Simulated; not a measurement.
# Elastic response of random alloy of the zinc-blende GaP-GaAs line, x = 0.375 (64 atoms), part 2 of 3

How stiff is random alloy of the zinc-blende GaP-GaAs line, x = 0.375 (64 atoms), and how do its levels respond to strain?

Kohn-Sham DFT, PBE, PAW (set soft_2), plane waves.

The cell: 32 Ga, 20 P and 12 As. Only the Γ point is sampled.

So far. Step 2 (Single point at the start): The r.m.s. force at the start is 0.35 eV/Å. Step 3 (Cell and atoms relaxed): The relaxation converged after 4 steps, with a largest force component of 0.0020 eV/Å.

### 4. Single point at the relaxed geometry

The electronic structure is read at the final geometry, in a run of its own.

Input file input.yaml:

```yaml
crystal:
  lattice:
    - [11.20034, -0.00085, 0.00048]
    - [-0.00085, 11.20023, 0.00037]
    - [0.00048, 0.00037, 11.20008]
  atoms:
    - { symbol: Ga, position: [0.00248, 0.99669, 0.00302] }
    - { symbol: P, position: [0.12392, 0.12522, 0.12398] }
    - { symbol: Ga, position: [0.99894, 0.25017, 0.24337] }
    - { symbol: As, position: [0.12494, 0.37529, 0.37518] }
    - { symbol: Ga, position: [0.24299, 0.00094, 0.25129] }
    - { symbol: As, position: [0.37512, 0.12529, 0.37499] }
    [... 52 atom lines left out ...]
    - { symbol: Ga, position: [0.49957, 0.74939, 0.74342] }
    - { symbol: As, position: [0.62707, 0.87307, 0.87515] }
    - { symbol: Ga, position: [0.74709, 0.50466, 0.75419] }
    - { symbol: P, position: [0.87516, 0.62518, 0.87511] }
    - { symbol: Ga, position: [0.75076, 0.74952, 0.49997] }
    - { symbol: P, position: [0.87709, 0.87205, 0.62412] }
kpoints:
  mp_grid: { grid: [1, 1, 1] }
hamiltonian:
  xc: pbe
scf:
  occupations: { method: fixed }
output:
  forces: true
  stress: true
  populations: true
  dos:
    method: { smearing: { sigma: 0.1 } }
    de: 0.1
    projected: { site_lists: { As: [As], Ga: [Ga], P: [P] } }
  eigenvalues: true
  write_density: true
  write_potential: true
  volumetric_format: npy
```

Launch:

```bash
$ dft run input.yaml --threads 4 --pin off --max-ram 8192MiB --backend cpu --events-out ev --progress --plain --runs-dir out
```

Numbers of over 12 decimals in the logs are rounded to 6 here.

Log:

```text
[...]
Crystal: 64 atoms, lattice volume = 1405.010 Å³
Basis set: ecut = 420 eV, 27609 PW (Γ), exchange–correlation on 150×150×150 points (8 copies of the dense FFT grid, shifted against one another)
Bands: 418, of which v1, the nominal top of the filled ones, is band 348 counted from 1 (347 counted from 0)
Symmetry: 1 space group operations
[...]
k-points: 1
[...]
SCF iter   1: F=—  HF=-194463.797067 eV  |F-HF|=—  |Δ(HF+E_count)|=         —  Δρ=1.78e-3  dr2=3.29e-2  ethr=1.77e-3  ⟨swp⟩=5.0  Hψ=1306  notcnv=0  defer=65
[...]
SCF iter   9: F=-194463.740889 eV  HF=-194463.740889 eV  |F-HF|=6.87e-9  |Δ(HF+E_count)|=   1.98e-9  Δρ=7.11e-7  dr2=7.21e-9  ethr=1.44e-11  ⟨swp⟩=20.0  Hψ=3467  notcnv=0
SCF 1 converged in 9 iterations: F = -194463.740889 eV  dr2 = 7.21e-9
[...]
SCF converged after 9 iterations
Free energy (F): -194463.740889 eV
[...]
Internal energy: -194463.740889 eV  (E = F + TS)
E sigma→0 (E₀):  -194463.740889 eV
Fermi energy:    7.110865 eV
[...]
--- Forces (eV/Å), atoms counted from 1 ---
  atom   1  Ga    -0.00061896    -0.00042342    -0.00097803
  atom   2  P      0.00082150    -0.00066110     0.00042552
  atom   3  Ga    -0.00079900     0.00092342    -0.00027193
  atom   4  As    -0.00008303     0.00115335    -0.00055784
  atom   5  Ga     0.00030482     0.00041947    -0.00077020
  atom   6  As     0.00052940     0.00121952     0.00063977
  atom   7  Ga    -0.00050025    -0.00074142     0.00033961
  atom   8  P      0.00075708    -0.00060174    -0.00152071
  atom   9  Ga    -0.00030054     0.00079683     0.00075975
  atom  10  P      0.00083481    -0.00070165    -0.00068517
  atom  11  Ga    -0.00066289    -0.00070916     0.00051397
  atom  12  P      0.00023963     0.00167788    -0.00001300
  atom  13  Ga    -0.00056879    -0.00047960    -0.00016037
  atom  14  As    -0.00207918    -0.00029413    -0.00018135
[...]
atom  63  Ga     0.00028512     0.00069533    -0.00038454
  atom  64  P     -0.00009213     0.00110609    -0.00082648
  max |Σ_I F_I| component: 8.14e-7 eV/Å
--- Stress (GPa, compression-positive) ---
       -0.003934       0.000067      -0.000069
        0.000067      -0.003239       0.001181
       -0.000069       0.001181      -0.003264
  P = ⅓ Tr σ = -0.0035 GPa (-0.035 kbar)
--- Band table (eV) ---
[...]
--- Löwdin populations: 64 sites ---
  site symbol       q [e]
     0     Ga     12.9186
     1      P      5.0288
     2     Ga     12.9221
[...]
63      P      5.0305
  spilling = 0.002032 (of n_electrons = 696.000000)
```

It took 29 s on 4 threads of Arm Neoverse V1, shared host; peak memory 1.9 GiB; 1.9 min of CPU time.

The run gave:

| Quantity | Value |
| --- | --- |
| free energy | -194463.7409 eV |
| free energy per atom | -3038.4960 eV/atom |
| SCF cycles | 9 |
| pressure | -0.003479 GPa |
| r.m.s. force component | 0.00075 eV/Å |
| longest force | 0.00296 eV/Å |
| Fermi energy | 7.111 eV |
| gap (highest filled to lowest empty level) | 0.9565 eV |
| spilling of the projection | 0.002032 |

Löwdin charges by element (they lack the spilled electrons, 0.022 e an atom on average):

| element | coordination | atoms | mean charge (e) | spread | least | most |
| --- | --- | --- | --- | --- | --- | --- |
| As | all | 12 | -0.0454 | 8.0e-4 | -0.0468 | -0.0441 |
| Ga | all | 32 | 0.0796 | 0.0025 | 0.0751 | 0.0831 |
| P | all | 20 | -0.0293 | 7.0e-4 | -0.0305 | -0.0284 |

States in the cell by windows of 1 eV, zero at the Fermi level; the larger projections on atomic orbitals stand beside the total:

| from (eV) | to (eV) | total | P p | Ga p | As p | Ga s | P s | As s |
| --- | --- | --- | --- | --- | --- | --- | --- | --- |
| -14 | -13 | 0.0 | 0.0 | 0.0 | 0.0 | 0.0 | 0.0 | 0.0 |
| -13 | -12 | 2.0 | 0.0 | 0.0 | 0.0 | 0.9 | 0.6 | 0.5 |
| -12 | -11 | 12.0 | 0.3 | 2.6 | 0.2 | 2.8 | 3.0 | 2.8 |
| -11 | -10 | 32.0 | 0.7 | 7.0 | 0.4 | 5.4 | 10.1 | 7.4 |
| -10 | -9 | 18.0 | 0.0 | 5.1 | 0.0 | 0.1 | 8.1 | 4.0 |
| -9 | -7 | 0.0 | 0.0 | 0.0 | 0.0 | 0.0 | 0.0 | 0.0 |
| -7 | -6 | 26.0 | 7.5 | 1.7 | 3.9 | 12.5 | 0.2 | 0.1 |
| -6 | -5 | 24.0 | 6.6 | 2.5 | 3.4 | 8.3 | 1.9 | 1.0 |
| -5 | -4 | 0.6 | 0.2 | 0.0 | 0.1 | 0.2 | 0.1 | 0.1 |
| -4 | -3 | 59.3 | 22.2 | 17.9 | 11.3 | 4.7 | 1.7 | 0.9 |
| -3 | -2 | 12.1 | 4.9 | 4.0 | 3.0 | 0.0 | 0.0 | 0.0 |
| -2 | -1 | 57.2 | 26.5 | 15.4 | 14.7 | 0.0 | 0.0 | 0.0 |
| -1 | 0 | 10.4 | 3.3 | 2.1 | 4.8 | 0.0 | 0.0 | 0.0 |
| 0 | 1 | 3.9 | 1.1 | 0.3 | 0.9 | 0.8 | 0.4 | 0.2 |
| 1 | 2 | 22.7 | 2.6 | 6.5 | 1.4 | 5.9 | 2.5 | 1.4 |
| 2 | 3 | 31.0 | 4.7 | 11.2 | 2.8 | 7.2 | 1.7 | 1.0 |
| 3 | 4 | 20.8 | 2.6 | 9.0 | 1.6 | 2.1 | 1.8 | 0.8 |
| 4 | 5 | 40.0 | 8.5 | 14.7 | 5.3 | 4.4 | 0.1 | 0.0 |

With fixed occupations the program's Fermi level is the highest filled level.

Between -26 and -14 eV lie 320 more states.

The stored curve holds about 576 of the 696 electrons; the rest, give or take the few that broadening carries across the Fermi level, lie in deeper levels below its range.

The levels nearest the highest filled one (over half full), pooled over k-points and spins:

| level less the highest filled one (eV) | occupation |
| --- | --- |
| -0.937 | 2 |
| -0.931 | 2 |
| -0.921 | 2 |
| -0.0255 | 2 |
| -0.0199 | 2 |
| 0 | 2 |
| 0.957 | 0 |
| 1.22 | 0 |
| 1.23 | 0 |
| 1.23 | 0 |
| 1.24 | 0 |
| 1.46 | 0 |

Valence density in the ac plane at fractional y = 0.123, with atoms of P and As within 0.2 Å of it. It is the smooth field of the valence electrons, not physical close to the nuclei.

Values in e/Å³, 13 rows by 16 columns, each cell a mean:
```
 0  0  0  0  0  1  1  0  0  0  0  0  0  1  1  0
 0  0  0  0  0  9 13  1  0  0  0  0  0  8 14  1
 0  0  0  0  0  1  1  0  0  0  0  0  0  1  1  0
 0  0  0  0  0  0  0  0  0  0  0  0  0  0  0  0
 0  1  0  0  0  0  0  0  0  7 12  1  0  0  0  0
 0  1  1  0  0  0  0  0  0  3  4  0  0  0  0  0
 0  0  0  0  0  0  0  0  0  0  0  0  0  0  0  0
 0  0  0  0  0  5  8  1  0  0  0  0  0  4  7  1
 0  0  0  0  0  5  8  1  0  0  0  0  0  5  9  1
 0  0  0  0  0  0  0  0  0  0  0  0  0  0  0  0
 0  1  1  0  0  0  0  0  0  1  1  0  0  0  0  0
 0  1  0  0  0  0  0  0  0  1  0  0  0  0  0  0
 0  0  0  0  0  0  0  0  0  0  0  0  0  0  0  0
```
Columns run along a (11.2 Å), rows up along c (11.2 Å). Atoms in or near the plane, at fractional coordinates: P at (0.12, 0.12), As at (0.38, 0.37), P at (0.13, 0.63), As at (0.37, 0.87), P at (0.63, 0.13), As at (0.88, 0.37), As at (0.62, 0.62), As at (0.88, 0.88).

Electrostatic potential energy in the ac plane at fractional y = 0.123, with atoms of P and As within 0.2 Å of it. With pseudopotentials it is smooth inside the atoms' cores, unlike the true potential.

Values in eV, 13 rows by 16 columns, each cell a mean:
```
  9  10  10  10   7  -1  -2   5   9  10  10  10   7  -1  -2   5
 10  11  11  10   2   2   7  -2  10  11  11  10   3   1   8  -2
  9  10  10  10   7  -1  -2   5  10  10  10  10   7  -1  -2   5
  8   3   1   7   9  10  10  10   9   3   2   7   9  10  10   9
  5 -26 -31  -3  10  11  11  10   3   0   4  -1  10  11  11  10
  7 -12 -17   3   9  10  11  10   6  -3  -2   3  10  11  10  10
  9   9   9   9   9   7   6   8   9   9   9   9   9   7   6   8
 10  10  11  10   5  -2   0   0  10  11  11  10   5  -2   0   0
 10  11  10  10   4  -2   1   0  10  11  11  10   4  -2   1   0
  9   9   9   9   8   6   6   8   9   9   9   9   8   6   5   8
  7 -12 -16   4   9  10  11  10   7 -12 -18   3   9  10  10  10
  4 -27 -31  -2  10  11  11  10   5 -26 -31  -3  10  11  11  10
  8   2   1   8   9  10  10   9   8   3   1   8   9  10  10   9
```
Columns run along a (11.2 Å; values clipped at the 3rd and 97th percentile), rows up along c (11.2 Å). Atoms in or near the plane, at fractional coordinates: P at (0.12, 0.12), As at (0.38, 0.37), P at (0.13, 0.63), As at (0.37, 0.87), P at (0.63, 0.13), As at (0.88, 0.37), As at (0.62, 0.62), As at (0.88, 0.88).

The highest filled and lowest empty levels differ by 0.957 eV at Γ alone; the mesh holds the band edges only if they fold onto it, so the gap at this level can be narrower or closed, while semilocal functionals tend to narrow gaps against experiment. Mean Löwdin charges: As -0.05, Ga +0.08, P -0.03 e. Charges this small depend on the projection, at times even in sign.

### 5. Volume -3 %

The relaxed cell is scaled evenly and the atoms are relaxed again; the stress at the end gives one point of P(V).

input.yaml, the sections that differ from step 4:

```yaml
crystal:
  lattice:
    - [11.0872, -0.00084, 0.00048]
    - [-0.00084, 11.08709, 0.00037]
    - [0.00048, 0.00037, 11.08694]
  atoms:
    [... the 64 atom lines of step 4 ...]
output:
  forces: true
  eigenvalues: true
  stress: true
relax:
  f_tol: 0.05
  max_steps: 70
# kpoints, hamiltonian, scf: as in step 4
```

Log:

```text
Warning: output.stress: scf.convergence.dr2_threshold = 1e-7 eV (the SCF's general default) is looser than the 6.4e-9 eV advised for a printed stress (1e-10 eV for each atom of the cell: 64). What an SCF threshold leaves in a stress goes as its square root, and in the free energy as the threshold itself, and one threshold admits the most on a small cell: [...]
[...]
Crystal: 64 atoms, lattice volume = 1362.860 Å³
Basis set: ecut = 420 eV, 26745 PW (Γ), exchange–correlation on 150×150×150 points (8 copies of the dense FFT grid, shifted against one another)
Bands: 418, of which v1, the nominal top of the filled ones, is band 348 counted from 1 (347 counted from 0)
Symmetry: 1 space group operations
[...]
k-points: 1
[...]
SCF iter   1: F=—  HF=-194463.500946 eV  |F-HF|=—  |Δ(HF+E_count)|=         —  Δρ=1.81e-3  dr2=3.27e-2  ethr=1.77e-3  ⟨swp⟩=5.0  Hψ=1315  notcnv=0  defer=65
[...]
SCF iter   6: F=-194463.439494 eV  HF=-194463.439500 eV  |F-HF|=5.78e-6  |Δ(HF+E_count)|=   2.79e-6  Δρ=3.33e-5  dr2=7.99e-6  ethr=3.77e-9  ⟨swp⟩=15.0  Hψ=3158  notcnv=0
SCF 1 converged in 6 iterations: F = -194463.439494 eV  dr2 = 7.99e-6
[...]
relax step   1: F+E_penalty+E_count = -194463.43949426 eV  Δ(F+E_penalty+E_count) = +0.000e0 eV  max|allowed force component| = 1.497e-2 eV/Å  Δτ_max = 0.0000 Å  (6 SCF iters, dr2 threshold 6.25e-5 eV, accepted)
[...]
SCF iter   5: F=-194463.439502 eV  HF=-194463.439502 eV  |F-HF|=3.32e-9  |Δ(HF+E_count)|=   1.89e-7  Δρ=4.62e-7  dr2=5.88e-9  ethr=1.44e-11  ⟨swp⟩=5.0  Hψ=1451  notcnv=0
SCF 2 converged in 5 iterations: F = -194463.439502 eV  dr2 = 5.88e-9
relax step   2: F+E_penalty+E_count = -194463.43950223 eV  Δ(F+E_penalty+E_count) = -7.972e-6 eV  max|allowed force component| = 1.495e-2 eV/Å  Δτ_max = 0.0000 Å  (5 SCF iters, accepted)
SCF converged after 5 iterations
Free energy (F): -194463.439502 eV
[...]
Internal energy: -194463.439502 eV  (E = F + TS)
E sigma→0 (E₀):  -194463.439502 eV
Fermi energy:    7.497692 eV
[...]
--- Forces (eV/Å), atoms counted from 1 ---
  atom   1  Ga     0.00475148    -0.01495438     0.00851988
  atom   2  P      0.01043464    -0.00084947    -0.00850176
  atom   3  Ga    -0.00079483     0.01075303    -0.00578403
  atom   4  As    -0.00683416    -0.00773737     0.00747891
  atom   5  Ga    -0.01275126    -0.00390258    -0.00044696
  atom   6  As     0.00838051     0.00903276    -0.00744209
  atom   7  Ga    -0.00969737     0.00892393     0.01365567
  atom   8  P      0.00032695    -0.01113740    -0.01101529
  atom   9  Ga    -0.00365417     0.01191485     0.01059465
  atom  10  P     -0.00609548    -0.00055562    -0.00912376
  atom  11  Ga     0.00062216     0.00074236    -0.01257569
  atom  12  P      0.00953259     0.00880035     0.00827167
  atom  13  Ga     0.00754161    -0.00983603     0.00381751
  atom  14  As    -0.00992003    -0.00893409    -0.00877726
[...]
atom  63  Ga    -0.00508564     0.00609400     0.00971907
  atom  64  P     -0.00004114    -0.00665813    -0.00937350
  max |Σ_I F_I| component: 5.53e-7 eV/Å
--- Stress (GPa, compression-positive) ---
        2.355507       0.000281      -0.000200
        0.000281       2.356204       0.001118
       -0.000200       0.001118       2.356398
  P = ⅓ Tr σ = 2.3560 GPa (23.560 kbar)
--- Band table (eV) ---
[...]
--- Relaxed structure (2 steps of the walk, 2 accepted, 0 SCFs on fresh bases) ---
  F+E_penalty+E_count = -194463.43950223 eV   max|allowed force component| = 1.495e-2 eV/Å
  atoms:
    - { symbol: Ga, position: [0.00248, 0.996690, 0.00302] }
    - { symbol: P, position: [0.123920, 0.12522, 0.12398] }
    - { symbol: Ga, position: [0.998940, 0.250170, 0.24337] }
    - { symbol: As, position: [0.124940, 0.375290, 0.375180] }
[...]
- { symbol: P, position: [0.877090, 0.872050, 0.62412] }
```

It took 39 s on 4 threads; peak memory 1.9 GiB; 2.5 min of CPU time.

The program notes that the SCF threshold is loose for the stress.

The relaxation converged after 2 steps, 8.0e-6 eV below its start, with a largest force component of 0.015 eV/Å.

Volume -3 %: the energy stands 0.301 eV above that of the reference, at a pressure of 2.36 GPa.

### 6. Volume +3 %

The relaxed cell is scaled to another volume.

Input and log are left out; they have the form of those shown for this kind of step.

The job ended after 38 s (4 threads of Arm Neoverse V1, shared host; peak memory 2 GiB).

The relaxation converged after 2 steps, 7.0e-6 eV below its start, with a largest force component of 0.013 eV/Å.

Volume +3 %: the energy stands 0.271 eV above that of the reference, at a pressure of -2.00 GPa.

### 7. Volume -6 %

The relaxed cell is scaled to another volume.

Input and log are left out; they have the form of those shown for this kind of step.

Elapsed: 40 s, on 4 threads of Arm Neoverse V1, shared host; peak memory 1.8 GiB; 2.5 min of CPU time.

The relaxation converged after 2 steps, 8.0e-6 eV below its start, with a largest force component of 0.032 eV/Å.

Volume -6 %: the energy stands 1.28 eV above that of the reference, at a pressure of 5.15 GPa.

### 8. Volume +6 %

The relaxed cell is scaled to another volume.

Input and log are left out; they have the form of those shown for this kind of step.

The job ended after 37 s (4 threads of Arm Neoverse V1, shared host; peak memory 2 GiB).

The relaxation converged after 2 steps, 6.0e-6 eV below its start, with a largest force component of 0.024 eV/Å.

Volume +6 %: the energy stands 1.03 eV above that of the reference, at a pressure of -3.69 GPa.

### 9. Volume -10 %

The relaxed cell is scaled to another volume.

Input and log are left out; they have the form of those shown for this kind of step.

Wall time 42 s (4 threads of Arm Neoverse V1, shared host); peak memory 1.7 GiB; 2.7 min of CPU time.

The relaxation converged after 2 steps, 0.00411 eV below its start, with a largest force component of 0.022 eV/Å.

Volume -10 %: the energy stands 3.84 eV above that of the reference, at a pressure of 9.64 GPa.

### 10. Stretched by 1 % along x

The relaxed cell is strained along x alone, which gives the stiffness along x and its coupling to y and z.

input.yaml, the sections that differ from step 5:

```yaml
crystal:
  lattice:
    - [11.31234, -0.00085, 0.00048]
    - [-0.00086, 11.20023, 0.00037]
    - [0.00048, 0.00037, 11.20008]
  atoms:
    [... the 64 atom lines of step 4 ...]
# kpoints, hamiltonian, scf, output, relax: as in step 5
```

Log:

```text
[...]
Crystal: 64 atoms, lattice volume = 1419.059 Å³
Basis set: ecut = 420 eV, 27737 PW (Γ), exchange–correlation on 160×150×150 points (8 copies of the dense FFT grid, shifted against one another)
Bands: 418, of which v1, the nominal top of the filled ones, is band 348 counted from 1 (347 counted from 0)
Symmetry: 1 space group operations
[...]
k-points: 1
[...]
SCF iter   1: F=—  HF=-194463.742233 eV  |F-HF|=—  |Δ(HF+E_count)|=         —  Δρ=1.79e-3  dr2=3.37e-2  ethr=1.77e-3  ⟨swp⟩=5.0  Hψ=1306  notcnv=0  defer=65
[...]
SCF iter   6: F=-194463.687695 eV  HF=-194463.687700 eV  |F-HF|=4.39e-6  |Δ(HF+E_count)|=   2.62e-6  Δρ=2.97e-5  dr2=6.97e-6  ethr=2.87e-9  ⟨swp⟩=14.0  Hψ=2398  notcnv=0
SCF 1 converged in 6 iterations: F = -194463.687695 eV  dr2 = 6.97e-6
[...]
relax step   1: F+E_penalty+E_count = -194463.68769549 eV  Δ(F+E_penalty+E_count) = +0.000e0 eV  max|allowed force component| = 7.143e-3 eV/Å  Δτ_max = 0.0000 Å  (6 SCF iters, dr2 threshold 6.25e-5 eV, accepted)
[...]
SCF iter   5: F=-194463.687702 eV  HF=-194463.687702 eV  |F-HF|=1.80e-8  |Δ(HF+E_count)|=   2.90e-7  Δρ=7.27e-7  dr2=1.37e-8  ethr=1.44e-11  ⟨swp⟩=6.0  Hψ=1666  notcnv=0
SCF 2 converged in 5 iterations: F = -194463.687702 eV  dr2 = 1.37e-8
relax step   2: F+E_penalty+E_count = -194463.68770189 eV  Δ(F+E_penalty+E_count) = -6.401e-6 eV  max|allowed force component| = 7.136e-3 eV/Å  Δτ_max = 0.0000 Å  (5 SCF iters, accepted)
SCF converged after 5 iterations
Free energy (F): -194463.687702 eV
[...]
Internal energy: -194463.687702 eV  (E = F + TS)
E sigma→0 (E₀):  -194463.687702 eV
Fermi energy:    6.998129 eV
[...]
--- Forces (eV/Å), atoms counted from 1 ---
  atom   1  Ga    -0.00264696     0.00193311    -0.00372210
  atom   2  P     -0.00316499     0.00144685     0.00308396
  atom   3  Ga    -0.00050779    -0.00151904     0.00107494
  atom   4  As     0.00365173     0.00482976    -0.00450242
  atom   5  Ga     0.00713614     0.00163216    -0.00060359
  atom   6  As    -0.00342335    -0.00264190     0.00000625
  atom   7  Ga     0.00371924    -0.00367944    -0.00373793
  atom   8  P      0.00083063     0.00144262    -0.00015774
  atom   9  Ga     0.00125091    -0.00178827    -0.00094415
  atom  10  P      0.00383186    -0.00085683     0.00047692
  atom  11  Ga    -0.00157645    -0.00199767     0.00339891
  atom  12  P     -0.00375621     0.00168494    -0.00007360
  atom  13  Ga    -0.00386360     0.00213603    -0.00117546
  atom  14  As     0.00192469     0.00171840     0.00386269
[...]
atom  63  Ga     0.00243138    -0.00149489    -0.00373520
  atom  64  P     -0.00043266     0.00327625     0.00028321
  max |Σ_I F_I| component: 1.03e-6 eV/Å
--- Stress (GPa, compression-positive) ---
       -1.170991      -0.000006       0.000002
       -0.000006      -0.474264       0.001215
        0.000002       0.001215      -0.474273
  P = ⅓ Tr σ = -0.7065 GPa (-7.065 kbar)
--- Band table (eV) ---
[...]
--- Relaxed structure (2 steps of the walk, 2 accepted, 0 SCFs on fresh bases) ---
  F+E_penalty+E_count = -194463.68770189 eV   max|allowed force component| = 7.136e-3 eV/Å
  atoms:
    - { symbol: Ga, position: [0.00248, 0.996690, 0.00302] }
    - { symbol: P, position: [0.12392, 0.125220, 0.12398] }
    - { symbol: Ga, position: [0.99894, 0.250170, 0.24337] }
    - { symbol: As, position: [0.124940, 0.37529, 0.375180] }
[...]
- { symbol: P, position: [0.877090, 0.872050, 0.62412] }
```

It took 39 s on 4 threads; peak memory 1.9 GiB; 2.5 min of CPU time.

The relaxation converged after 2 steps, 7.0e-6 eV below its start, with a largest force component of 0.0071 eV/Å.

Stretched by 1 % along x: the energy stands 0.0532 eV above that of the reference, at a pressure of -0.707 GPa.

(Part 2 of 3 ends here.)

[Logs are printed without paths, hosts, clocks, repeated set-up lines and the standing remarks that a program may print on its own settings, such as how far it seeks lower states.]

[Hosts, paths, dates, database ids (printed as entryN), source tags and the programs' standing remarks are cut or masked in the printed files.]
